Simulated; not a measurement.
# Changed inputs in constrained RPA: IrS2 (1T sheet), part 2 of 2

What does U in IrS2 (1T sheet) depend on besides the window?

Constrained RPA on LDA, plane waves, PAW.

So far. Step 5 (Changed: accuracy high): On the Ir t2g shell, screening brings the on-site interaction from 14.2 eV down to U = 3.75 eV. Step 6 (Changed: smooth pair densities): On the Ir t2g shell, screening brings the on-site interaction from 14.2 eV down to U = 3.78 eV.

## 7. Changed: a wide Fermi-Dirac smearing

input.yaml

```yaml
crystal:
  lattice:
    - [0.0, 2.48479422, 2.48479422]
    - [2.48479422, -2.48479422, 0.0]
    - [17.09949059, 17.09949059, -17.09949059]
  atoms:
    - { symbol: Ir, position: [0.0, 0.0, 0.3192165679] }
    - { symbol: S, position: [0.3333333333, 0.6666666667, 0.3586601896] }
    - { symbol: S, position: [0.6666666667, 0.3333333333, 0.2797729462] }
  periodic: [true, true, false]
kpoints:
  mp_grid: { grid: [12, 12, 1] }
hamiltonian:
  xc: lda
scf:
  occupations: { method: fermi_dirac, width: 0.5 }
  n_extra_bands: 19
  max_iter: 150
  lower_state_search: "off"
output:
  crpa:
    kmesh: [6, 6, 1]
    target_bands: [v9, v1]
    projections:
      - { species: Ir, l: d, shell: 5, orbitals: [dxz, dyz, dxy] }
      - { species: S, l: p, shell: 3 }
```

Launch:

```bash
$ dft run input.yaml --threads 4 --pin off --max-ram 14745MiB --backend cpu --events-out ev --progress --plain --runs-dir out
```

Numbers of over 12 decimals in the logs are rounded to 6 here.

Log:

```text
scf.n_extra_bands = 19 over 15 filled bands (N_el = 29.0): the run solves 34 bands
Engine: dft, aarch64-unknown-linux-gnu
Pseudopotentials: kind: paw
Pseudopotential: Ir, paw, valence charge 17, recommended cutoff 420 eV (normal), Ir.paw
Pseudopotential: S, paw, valence charge 6, recommended cutoff 420 eV (normal), S.paw
Functional definition: SPW92
  exchange = slater_x
  correlation = pw_c
Crystal: 3 atoms, lattice volume = 316.727 Å³
[...]
k-point 18: bands = [... 11 lower, -8.7141, -8.0888, -6.3037, -6.3037, -3.4125, -3.4125, 1.1752, 2.7161, ... 15 higher]
  the weakly bound empty levels are not read free of the cell's end (no_gap_told)
Error: cRPA refused: cRPA: band c1 at k-index 1 must be full below output.crpa.target_bands = [v9, v1] or empty above, but its occupation deviates by 1.39e-2 of a full band (tolerance 1e-3). Include the band in the window or, for the tail of a fermi_dirac temperature, lower scf.occupations.width or leave the width out
[key lines of the parts left out:]
SCF converged after 6 iterations
Free energy (F): -13403.917294 eV
Fermi energy:    -5.703758 eV
```

It took 4.5 s on 4 threads of Arm Neoverse V2, shared host; peak memory 0.64 GiB.

The self-consistent loop converged; the step after it was not made. The program's words: cRPA refused: cRPA: band c1 at k-index 1 must be full below output.crpa.target_bands = [v9, v1] or empty above, but its occupation deviates by 1.39e-2 of a full band (tolerance 1e-3). Include the band in the window or, for the tail of a fermi_dirac temperature, lower scf.occupations.width or leave the width out

The fault put into this input: a wide Fermi-Dirac smearing.

## 8. Changed: strain +1.5%

The cell differs from the one that the last finished run ended in (a 3.514 → 3.567 Å, b 3.514 → 3.567 Å).

Edit input.yaml of step 7 so:

```diff
@@ -2,4 +2,4 @@
   lattice:
-    - [0.0, 2.48479422, 2.48479422]
-    - [2.48479422, -2.48479422, 0.0]
+    - [0.0, 2.5220661333, 2.5220661333]
+    - [2.5220661333, -2.5220661333, 0.0]
     - [17.09949059, 17.09949059, -17.09949059]
@@ -15,3 +15,3 @@
 scf:
-  occupations: { method: fermi_dirac, width: 0.5 }
+  occupations: { method: gaussian, width: 0.08 }
   n_extra_bands: 19
@@ -26 +26,8 @@
       - { species: S, l: p, shell: 3 }
+  local_orbitals:
+    kmesh: [12, 12, 1]
+    orbitals:
+      - { species: Ir, l: d, shell: 5, orbitals: [dxz, dyz, dxy] }
+      - { species: S, l: p, shell: 3 }
+    window: { bands: [v9, v1] }
+    seedname: lo
```

Log:

```text
[...]
Crystal: 3 atoms, lattice volume = 326.300 Å³
Basis set: ecut = 420 eV, 6285 PW (Γ)
Bands: 34, of which v1, the nominal top of the filled ones, is band 15 counted from 1 (14 counted from 0)
Symmetry: 12 space group operations
[...]
k-points: 19 of 144
[...]
screened: U = 3.5409 eV, U' = 2.6559 eV, J = 0.3310 eV
      screened, to within: U = 7.0e-3 eV, U' = 7.0e-3 eV, J = 7.1e-4 eV
      bare: V = 11.3075 eV, V' = 9.5955 eV, J = 0.5732 eV
    Site 2, 3P, 3 of 3 p orbitals (Wannier functions 7, 8, 9; wannier90's mr 1, 2, 3):
      screened: U = 3.5409 eV, U' = 2.6559 eV, J = 0.3310 eV
      screened, to within: U = 7.0e-3 eV, U' = 7.0e-3 eV, J = 7.1e-4 eV
      bare: V = 11.3075 eV, V' = 9.5955 eV, J = 0.5732 eV
[...]
[key lines of the parts left out:]
SCF converged after 7 iterations
Free energy (F): -13403.079920 eV
Fermi energy:    -6.035997 eV
```

Elapsed: 4.5 min, on 4 threads; peak memory 1.9 GiB; 17 min of CPU time.

Numbers from this step:

```yaml
u: 3.712 eV
u_prime_inter_orbital: 2.861 eV
j: 0.4048 eV
bare_v: 14.19 eV
bare_j: 0.5796 eV
stated_bound_on_u: 0.006696 eV
u_over_bare_v: 0.2616
electrons_in_the_window: 17.00
head_of_the_constrained_inverse_dielectric_matrix: 0.5951
least_eigenvalue_of_the_projection_s_overlap: 0.3152
target_functions: 9
bands_in_the_sums: 30
r_m_s_miss_of_the_model_bands: 6.02e-4 eV
width_of_the_target_bands: 7.022 eV
weight_of_the_projected_orbitals_in_the_window: 0.9392
```

On the Ir t2g shell, screening brings the on-site interaction from 14.2 eV down to U = 3.71 eV.

## 9. Side by side

Times are wall times on 4 threads of Arm Neoverse V2, shared host, good to a factor of about two.

| run | bare V (eV) | U (eV) | J (eV) | bound on U (eV) | width (eV) | time |
| --- | --- | --- | --- | --- | --- | --- |
| target window | 14.19 | 3.754 | 0.405 | 0.0068 | 7.29 | 4.2 min |
| 9×9×1 mesh | 14.18 | 3.743 | 0.405 | 0.0065 | 7.29 | 16 min |
| 3×3×1 mesh | 14.28 | 3.858 | 0.407 | 0.0079 | 7.29 | 37 s |
| accuracy high | 14.19 | 3.755 | 0.405 | 0.0006 | 7.29 | 7.1 min |
| smooth pair densities | 14.19 | 3.777 | 0.418 | 0.0058 | 7.29 | 3.7 min |
| strain +1.5% | 14.19 | 3.712 | 0.405 | 0.0067 | 7.02 | 4.5 min |

## 10. Results

```
target window         : U 3.75 eV, J 0.41 eV
9×9×1 mesh            : U 3.74 eV, J 0.41 eV
3×3×1 mesh            : U 3.86 eV, J 0.41 eV
accuracy high         : U 3.75 eV, J 0.41 eV
smooth pair densities : U 3.78 eV, J 0.42 eV
strain +1.5%          : U 3.71 eV, J 0.40 eV
```

What this shows: 9×9×1 mesh moves U by −0.01 eV (within the solver's bounds, for the mean over orbitals) at 3.8 times the time. 3×3×1 mesh moves U by +0.10 eV at 0.15 times the time. Accuracy high moves U by +0.0004 eV (within the solver's bounds, for the mean over orbitals). Smooth pair densities moves U by +0.02 eV. Strain +1.5% moves U by −0.04 eV. The printed bound covers the solver alone, not the mesh. The parent state is non-magnetic and the interaction static (zero frequency); U depends on the window and the orbitals, so it belongs to this model alone. Spin-orbit coupling, which is strong for atoms this heavy, is left out. A window that holds the anion p bands defines a model with explicit ligands; its U belongs to that model and is not the U of DFT+U.

[Paths, hosts, dates, memory and timing lines, banners, echoed tables and standing remarks are left out of the program output.]

[Logs are printed without paths, hosts, clocks, repeated set-up lines and the standing remarks that a program may print on its own settings, such as how far it seeks lower states.]

[Runs of the session that timed out or met a known fault of the program may be left out.]

[Hosts, paths, dates, database ids (printed as entryN), source tags and the programs' standing remarks are cut or masked in the printed files.]
